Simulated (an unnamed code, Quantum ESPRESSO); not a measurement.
# ordered AlRh: electron–phonon coupling with Quantum ESPRESSO, part 2 of 6

Each step names its level of theory.

So far. Step 2 (Tight relaxation): The largest force is now zero by symmetry and the largest stress component 0.0042 GPa. Step 3 (Ground state with pw.x): With these potentials, mesh and smearing the cell is at 0.71 GPa. The relaxed cell has a = 2.948 Å (conventional setting).

The structure was built from a prototype and need not be the compound's stable phase.

### 4. Phonons and couplings with ph.x: cold smearing of 0.2 eV

Level of this step: DFT LDA, scalar-relativistic, plane waves, GBRV ultrasoft pseudopotentials (Quantum ESPRESSO).

ph.x gives each mode's frequency and linewidth; λ of a mode follows from Gaussian double-delta sums over the k mesh, here at four widths.

Input file ph.in:

```
phonons and couplings
 &inputph
    prefix='x',
    outdir='./tmp',
    tr2_ph=1.0d-15,
    fildyn='x.dyn',
    fildvscf='dvscf',
    ldisp=.true.,
    nq1=2,
    nq2=2,
    nq3=2,
    electron_phonon='simple',
    el_ph_ngauss=0,
    el_ph_sigma=0.00734986,
    el_ph_nsigma=4,
    alpha_mix(1)=0.5,
    amass(1)=26.9815,
    amass(2)=102.9055,
 /
```

The run is started by

```sh
$ OMP_NUM_THREADS=1 mpirun -n 4 ph.x -nk 4 -in ph.in > ph.x.log
```

The log of the run:

```text
[banner, memory and clock lines left out]
Program PHONON v.7.5

     ./tmp/x.save/

     IMPORTANT: XC functional enforced from input :
     Exchange-correlation= PZ
                           (   1   1   0   0   0   0   0)
     Any further DFT definition will be discarded
     Please, verify this is what you really want

     G-vector sticks info

     negative rho (up, down):  5.310E-02 0.000E+00
     Reading collected, re-writing distributed wavefunctions in ./tmp/

     Dynamical matrices for ( 2, 2, 2)  uniform grid of q-points
     (   4 q-points):
       N         xq(1)         xq(2)         xq(3)
       1   0.000000000   0.000000000   0.000000000
       2   0.000000000   0.000000000  -0.500000000
       3   0.000000000  -0.500000000  -0.500000000
       4  -0.500000000  -0.500000000  -0.500000000

     Number and degeneracy of irreps per q-point
       N         xq(1)         xq(2)         xq(3)   N irreps
       1   0.000000000   0.000000000   0.000000000       2
        3   3
       2   0.000000000   0.000000000  -0.500000000       4
        1   2   1   2
       3   0.000000000  -0.500000000  -0.500000000       4
        1   1   2   2
       4  -0.500000000  -0.500000000  -0.500000000       2
        3   3

     Saving dvscf to file. Distribute only q points, not irreducible representations.

     Calculation of q =    0.0000000   0.0000000   0.0000000

     phonons and couplings

     bravais-lattice index     =            1
     lattice parameter (alat)  =       5.5715  a.u.
     unit-cell volume          =     172.9504 (a.u.)^3
     number of atoms/cell      =            2
     number of atomic types    =            2
     kinetic-energy cut-off    =      45.0000  Ry
     charge density cut-off    =     360.0000  Ry
     convergence threshold     =      1.0E-15
     beta                      =       0.5000
     number of iterations used =            4
     Exchange-correlation= PZ
                           (   1   1   0   0   0   0   0)

     celldm(1)=    5.57152  celldm(2)=    0.00000  celldm(3)=    0.00000
     celldm(4)=    0.00000  celldm(5)=    0.00000  celldm(6)=    0.00000

     crystal axes: (cart. coord. in units of alat)
               a(1) = (  1.0000  0.0000  0.0000 )
               a(2) = (  0.0000  1.0000  0.0000 )
               a(3) = (  0.0000  0.0000  1.0000 )

     reciprocal axes: (cart. coord. in units 2 pi/alat)
               b(1) = (  1.0000  0.0000  0.0000 )
               b(2) = (  0.0000  1.0000  0.0000 )
               b(3) = (  0.0000  0.0000  1.0000 )

     Atoms inside the unit cell:

     Cartesian axes

     site n.  atom      mass           positions (alat units)
        1  Al     26.9815   tau(    1) = (    0.00000    0.00000    0.00000  )
        2  Rh    102.9055   tau(    2) = (    0.50000    0.50000    0.50000  )

     Computing dynamical matrix for
                    q = (   0.0000000   0.0000000   0.0000000 )

     49 Sym.Ops. (with q -> -q+G )

     G cutoff =  283.0678  (  20005 G-vectors)     FFT grid: ( 36, 36, 36)
     G cutoff =  141.5339  (   7075 G-vectors)  smooth grid: ( 24, 24, 24)

     number of k points=    35  Marzari-Vanderbilt smearing, width (Ry)=  0.0147

     PseudoPot. # 1 for Al read from file:
     ./pseudo/Al.upf
     Pseudo is Ultrasoft + core correction, Zval =  3.0
     Using radial grid of  893 points,  3 beta functions with:
                l(1) =   0
                l(2) =   1
                l(3) =   2
     Q(r) pseudized with  8 coefficients,  rinner =    0.900   0.900   0.900
                                                       0.900   0.900

     PseudoPot. # 2 for Rh read from file:
     ./pseudo/Rh.upf
     Pseudo is Ultrasoft + core correction, Zval = 15.0
     Using radial grid of  969 points,  7 beta functions with:
                l(1) =   0
                l(2) =   0
                l(3) =   1
                l(4) =   1
                l(5) =   2
                l(6) =   2
                l(7) =   2
     Q(r) pseudized with  8 coefficients,  rinner =    1.200   1.200   1.200
                                                       1.200   1.200

     Mode symmetry, O_h (m-3m)  point group:

     Atomic displacements:
     There are    2 irreducible representations

     Representation     1      3 modes -  To be done

     Representation     2      3 modes -  To be done

     Alpha used in Ewald sum =   2.8000

     negative rho (up, down):  5.310E-02 0.000E+00

     Representation #   1 modes #   1   2   3

     Self-consistent Calculation

     Pert. #  1: Fermi energy shift (Ry) =     0.0000E+00     0.0000E+00
     Pert. #  2: Fermi energy shift (Ry) =     0.0000E+00     0.0000E+00
     Pert. #  3: Fermi energy shift (Ry) =     0.0000E+00     0.0000E+00

      thresh= 1.000E-02 alpha_mix =  0.500 |ddv_scf|^2 =  6.573E-06

     Pert. #  1: Fermi energy shift (Ry) =     0.0000E+00     0.0000E+00
     Pert. #  2: Fermi energy shift (Ry) =     0.0000E+00     0.0000E+00
     Pert. #  3: Fermi energy shift (Ry) =     0.0000E+00     0.0000E+00

      thresh= 2.564E-04 alpha_mix =  0.500 |ddv_scf|^2 =  3.452E-08

     Pert. #  1: Fermi energy shift (Ry) =     0.0000E+00     0.0000E+00
     Pert. #  2: Fermi energy shift (Ry) =     0.0000E+00     0.0000E+00
     Pert. #  3: Fermi energy shift (Ry) =     0.0000E+00     0.0000E+00

      thresh= 1.858E-05 alpha_mix =  0.500 |ddv_scf|^2 =  4.522E-09

     Pert. #  1: Fermi energy shift (Ry) =     0.0000E+00     0.0000E+00
     Pert. #  2: Fermi energy shift (Ry) =     0.0000E+00     0.0000E+00
     Pert. #  3: Fermi energy shift (Ry) =     0.0000E+00     0.0000E+00

      thresh= 6.724E-06 alpha_mix =  0.500 |ddv_scf|^2 =  3.958E-11

     Pert. #  1: Fermi energy shift (Ry) =     0.0000E+00     0.0000E+00
     Pert. #  2: Fermi energy shift (Ry) =     0.0000E+00     0.0000E+00
     Pert. #  3: Fermi energy shift (Ry) =     0.0000E+00     0.0000E+00

      thresh= 6.291E-07 alpha_mix =  0.500 |ddv_scf|^2 =  4.382E-13

     Pert. #  1: Fermi energy shift (Ry) =     0.0000E+00     0.0000E+00
[...]
thresh= 6.620E-08 alpha_mix =  0.500 |ddv_scf|^2 =  9.881E-15

[...]
thresh= 9.940E-09 alpha_mix =  0.500 |ddv_scf|^2 =  1.009E-16

     End of self-consistent calculation

     Convergence has been achieved

     Representation #   2 modes #   4   5   6

     Self-consistent Calculation

[...]
thresh= 1.000E-02 alpha_mix =  0.500 |ddv_scf|^2 =  2.312E-08

[...]
thresh= 1.521E-05 alpha_mix =  0.500 |ddv_scf|^2 =  3.553E-09

[...]
thresh= 5.961E-06 alpha_mix =  0.500 |ddv_scf|^2 =  4.136E-10

[...]
k = 0.2500 0.2500 0.3750 (   886 PWs)   bands (ev):

[...]
k = 0.2500 0.2500-0.5000 (   904 PWs)   bands (ev):

[...]
k = 0.2500 0.3750 0.3750 (   892 PWs)   bands (ev):

[...]
k =-0.2500-0.1250-0.1250 (   882 PWs)   bands (ev):

[...]
k = 0.2500 0.3750-0.5000 (   884 PWs)   bands (ev):

[...]
k =-0.2500-0.1250-1.0000 (   885 PWs)   bands (ev):

[...]
k = 0.2500-0.5000-0.5000 (   880 PWs)   bands (ev):

[...]
k =-0.2500-1.0000-1.0000 (   868 PWs)   bands (ev):

[...]
k = 0.3750 0.3750 0.3750 (   895 PWs)   bands (ev):

[...]
k =-0.1250-0.1250-0.1250 (   883 PWs)   bands (ev):

[...]
k = 0.3750 0.3750-0.5000 (   896 PWs)   bands (ev):

[...]
38.7467  39.9790

          k =-0.1250-0.1250-1.0000 (   873 PWs)   bands (ev):

[...]
34.8796  35.1067

          k = 0.3750-0.5000-0.5000 (   892 PWs)   bands (ev):

   -29.9465 -29.9465 -29.9208  10.5187  10.9865  10.9865  15.4396  16.4138
    18.9051  18.9051  19.1705  20.1078  23.9241  24.8229  24.8229  28.3606
    39.9006  41.6957

          k =-0.1250-1.0000-1.0000 (   888 PWs)   bands (ev):

   -29.8391 -29.8121 -29.8121   6.0600  11.7904  11.7962  14.8377  14.8377
    15.1652  20.5633  22.5076  22.5076  26.1609  27.6749  31.7089  34.9565
    34.9565  36.7052

          k =-0.5000-0.5000-0.5000 (   912 PWs)   bands (ev):

   -29.9438 -29.9438 -29.9438  10.7547  10.7547  10.7547  16.4259  16.4259
    18.6619  19.7602  19.7602  19.7602  23.8162  23.8162  23.8162  27.1810
    41.9816  41.9816

          k =-1.0000-1.0000-1.0000 (   895 PWs)   bands (ev):

   -29.8142 -29.8142 -29.8142   5.7574  11.6971  11.6971  15.1341  15.1341
    15.1341  21.9699  21.9699  21.9699  26.6600  26.6600  30.7101  36.7701
    36.7701  36.7701

     the Fermi energy is    16.9521 ev

     Writing config to output data dir ./tmp/_ph0/x.q_4/x.save/ :
     XML data file

     phonons and couplings

     bravais-lattice index     =            1
     lattice parameter (alat)  =       5.5715  a.u.
     unit-cell volume          =     172.9504 (a.u.)^3
     number of atoms/cell      =            2
     number of atomic types    =            2
     kinetic-energy cut-off    =      45.0000  Ry
     charge density cut-off    =     360.0000  Ry
     convergence threshold     =      1.0E-15
     beta                      =       0.5000
     number of iterations used =            4
     Exchange-correlation= PZ
                           (   1   1   0   0   0   0   0)

     celldm(1)=    5.57152  celldm(2)=    0.00000  celldm(3)=    0.00000
     celldm(4)=    0.00000  celldm(5)=    0.00000  celldm(6)=    0.00000

     crystal axes: (cart. coord. in units of alat)
               a(1) = (  1.0000  0.0000  0.0000 )
               a(2) = (  0.0000  1.0000  0.0000 )
               a(3) = (  0.0000  0.0000  1.0000 )

     reciprocal axes: (cart. coord. in units 2 pi/alat)
               b(1) = (  1.0000  0.0000  0.0000 )
               b(2) = (  0.0000  1.0000  0.0000 )
               b(3) = (  0.0000  0.0000  1.0000 )

     Atoms inside the unit cell:

     Cartesian axes

     site n.  atom      mass           positions (alat units)
        1  Al     26.9815   tau(    1) = (    0.00000    0.00000    0.00000  )
        2  Rh    102.9055   tau(    2) = (    0.50000    0.50000    0.50000  )

     Computing dynamical matrix for
                    q = (  -0.5000000  -0.5000000  -0.5000000 )

     49 Sym.Ops. (with q -> -q+G )

     G cutoff =  283.0678  (  20005 G-vectors)     FFT grid: ( 36, 36, 36)
     G cutoff =  141.5339  (   7075 G-vectors)  smooth grid: ( 24, 24, 24)

     number of k points=    70  Marzari-Vanderbilt smearing, width (Ry)=  0.0147

     PseudoPot. # 1 for Al read from file:
     ./pseudo/Al.upf
     Pseudo is Ultrasoft + core correction, Zval =  3.0
     Using radial grid of  893 points,  3 beta functions with:
[...]
l(3) =   2
     Q(r) pseudized with  8 coefficients,  rinner =    0.900   0.900   0.900
                                                       0.900   0.900

     PseudoPot. # 2 for Rh read from file:
     ./pseudo/Rh.upf
     Pseudo is Ultrasoft + core correction, Zval = 15.0
     Using radial grid of  969 points,  7 beta functions with:
                l(1) =   0
                l(2) =   0
                l(3) =   1
                l(4) =   1
                l(5) =   2
                l(6) =   2
                l(7) =   2
     Q(r) pseudized with  8 coefficients,  rinner =    1.200   1.200   1.200
                                                       1.200   1.200

     Mode symmetry, O_h (m-3m)  point group:

     Atomic displacements:
     There are    2 irreducible representations

     Representation     1      3 modes -  To be done

     Representation     2      3 modes -  To be done

     Alpha used in Ewald sum =   2.8000

     negative rho (up, down):  5.310E-02 0.000E+00

     Representation #   1 modes #   1   2   3

     Self-consistent Calculation

[...]
thresh= 8.334E-08 alpha_mix =  0.500 |ddv_scf|^2 =  3.637E-14

      thresh= 1.907E-08 alpha_mix =  0.500 |ddv_scf|^2 =  5.879E-17

     End of self-consistent calculation

     Convergence has been achieved

     Representation #   2 modes #   4   5   6

     Self-consistent Calculation

      thresh= 1.000E-02 alpha_mix =  0.500 |ddv_scf|^2 =  4.784E-08

      thresh= 2.187E-05 alpha_mix =  0.500 |ddv_scf|^2 =  3.688E-09

      thresh= 6.073E-06 alpha_mix =  0.500 |ddv_scf|^2 =  6.193E-10

      thresh= 2.489E-06 alpha_mix =  0.500 |ddv_scf|^2 =  3.109E-13

      thresh= 5.576E-08 alpha_mix =  0.500 |ddv_scf|^2 =  9.270E-15

      thresh= 9.628E-09 alpha_mix =  0.500 |ddv_scf|^2 =  6.913E-16

     End of self-consistent calculation

     Convergence has been achieved

     Number of q in the star =    1
     List of q in the star:
          1  -0.500000000  -0.500000000  -0.500000000

     Diagonalizing the dynamical matrix

     q = (   -0.500000000  -0.500000000  -0.500000000 )

 **************************************************************************
     freq (    1) =       6.097985 [THz] =     203.406885 [cm-1]
     freq (    2) =       6.097985 [THz] =     203.406885 [cm-1]
     freq (    3) =       6.097985 [THz] =     203.406885 [cm-1]
     freq (    4) =      10.213018 [THz] =     340.669605 [cm-1]
     freq (    5) =      10.213018 [THz] =     340.669605 [cm-1]
     freq (    6) =      10.213018 [THz] =     340.669605 [cm-1]
 **************************************************************************

     Mode symmetry, O_h (m-3m)  point group:

     freq (   1-   3) =        203.4  [cm-1]   --> T_2g G_25' G_5+
     freq (   4-   6) =        340.7  [cm-1]   --> T_1u G_15  G_4-

     Gaussian Broadening:   0.007 Ry, ngauss=   0
     DOS =  7.287787 states/spin/Ry/Unit Cell at Ef= 16.933021 eV
     double delta at Ef =  8.405539
[...]
Gaussian Broadening:   0.015 Ry, ngauss=   0
     DOS =  5.303199 states/spin/Ry/Unit Cell at Ef= 16.926521 eV
     double delta at Ef = 38.756337
[...]
Gaussian Broadening:   0.022 Ry, ngauss=   0
     DOS =  4.728581 states/spin/Ry/Unit Cell at Ef= 16.898970 eV
     double delta at Ef = 43.397729
[...]
lambda(    5)=  0.0002   gamma=    0.08 GHz
     lambda(    6)=  0.0002   gamma=    0.08 GHz

     Gaussian Broadening:   0.029 Ry, ngauss=   0
     DOS =  4.385794 states/spin/Ry/Unit Cell at Ef= 16.863919 eV
     double delta at Ef = 40.635243
     lambda(    1)=  0.0737   gamma=   11.47 GHz
     lambda(    2)=  0.0737   gamma=   11.47 GHz
     lambda(    3)=  0.0737   gamma=   11.47 GHz
     lambda(    4)=  0.0005   gamma=    0.22 GHz
     lambda(    5)=  0.0005   gamma=    0.22 GHz
     lambda(    6)=  0.0005   gamma=    0.22 GHz
```

Numbers from this step:

| Item | Value |
| --- | --- |
| highest frequency, solved or plainly interpolated | 394.7 cm⁻¹ |
| omega log against width | 41.19, 36.91, 33.82, 32.14 meV, at widths 0.1 to 0.4 eV |

As ph.x prints them, no sum rule imposed; at the zone centre the sum is no linewidth. Double-delta sums:

```
 q1   q2   q3  star  mode  omega (meV)  lambda_q, sigma 0.1 eV  lambda_q, sigma 0.2 eV  lambda_q, sigma 0.3 eV  lambda_q, sigma 0.4 eV  half width at sigma 0.2 (meV)
  0    0    0     1     1      -0.8168                       0                       0                       0                       0                              0
  0    0    0     1     2      -0.8168                       0                       0                       0                       0                              0
  0    0    0     1     3      -0.8168                       0                       0                       0                       0                              0
  0    0    0     1     4        36.58                       0                       0                 1.00e-4                 2.00e-4                              0
  0    0    0     1     5        36.58                       0                       0                 1.00e-4                 2.00e-4                              0
  0    0    0     1     6        36.58                       0                       0                 1.00e-4                 2.00e-4                              0
  0    0  0.5     3     1        17.43                 2.00e-4                  0.0056                  0.0093                  0.0146                       0.002068
  0    0  0.5     3     2        17.43                 2.00e-4                  0.0056                  0.0093                  0.0146                       0.002068
  0    0  0.5     3     3        28.05                  0.1029                  0.0416                  0.0247                  0.0177                        0.04003
  0    0  0.5     3     4        35.46                       0                 7.00e-4                  0.0014                  0.0017                       0.001075
  0    0  0.5     3     5        35.46                       0                 7.00e-4                  0.0014                  0.0017                       0.001075
  0    0  0.5     3     6        48.94                  0.7759                  0.3684                  0.2405                  0.1849                           1.08
  0  0.5  0.5     3     1        18.86                  0.0015                  0.0491                  0.0545                  0.0445                        0.02142
  0  0.5  0.5     3     2         20.9                  0.0654                  0.0265                  0.0213                  0.0221                        0.01414
  0  0.5  0.5     3     3         20.9                  0.0654                  0.0265                  0.0213                  0.0221                        0.01414
  0  0.5  0.5     3     4        32.63                 1.00e-4                  0.0026                  0.0028                  0.0026                       0.003433
  0  0.5  0.5     3     5        43.31                  0.0052                  0.0032                  0.0037                  0.0043                       0.007361
  0  0.5  0.5     3     6        43.31                  0.0052                  0.0032                  0.0037                  0.0043                       0.007361
0.5  0.5  0.5     1     1        25.22                  0.0091                  0.0568                  0.0735                  0.0737                        0.04421
0.5  0.5  0.5     1     2        25.22                  0.0091                  0.0568                  0.0735                  0.0737                        0.04421
0.5  0.5  0.5     1     3        25.22                  0.0091                  0.0568                  0.0735                  0.0737                        0.04421
0.5  0.5  0.5     1     4        42.24                       0                       0                 2.00e-4                 5.00e-4                              0
0.5  0.5  0.5     1     5        42.24                       0                       0                 2.00e-4                 5.00e-4                              0
0.5  0.5  0.5     1     6        42.24                       0                       0                 2.00e-4                 5.00e-4                              0
```

Mean over the q mesh without its centre; few wavevectors enter, so none of the widths can be taken as converged. The coupling constant λ, lambda by Gaussian width:

```
Gaussian width (eV)  coupling constant λ, lambda
              0.100                        0.442
              0.200                        0.253
              0.300                        0.200
              0.400                        0.175
```

λ runs from 0.442 at 0.1 eV to 0.175 at 0.4 eV.

(Continued in part 3 of 6.)

[Logs are printed without paths, hosts, clocks, repeated set-up lines and the standing remarks that a program may print on its own settings, such as how far it seeks lower states.]

[Hosts, paths, dates, database ids (printed as entryN), source tags and the programs' standing remarks are cut or masked in the printed files.]
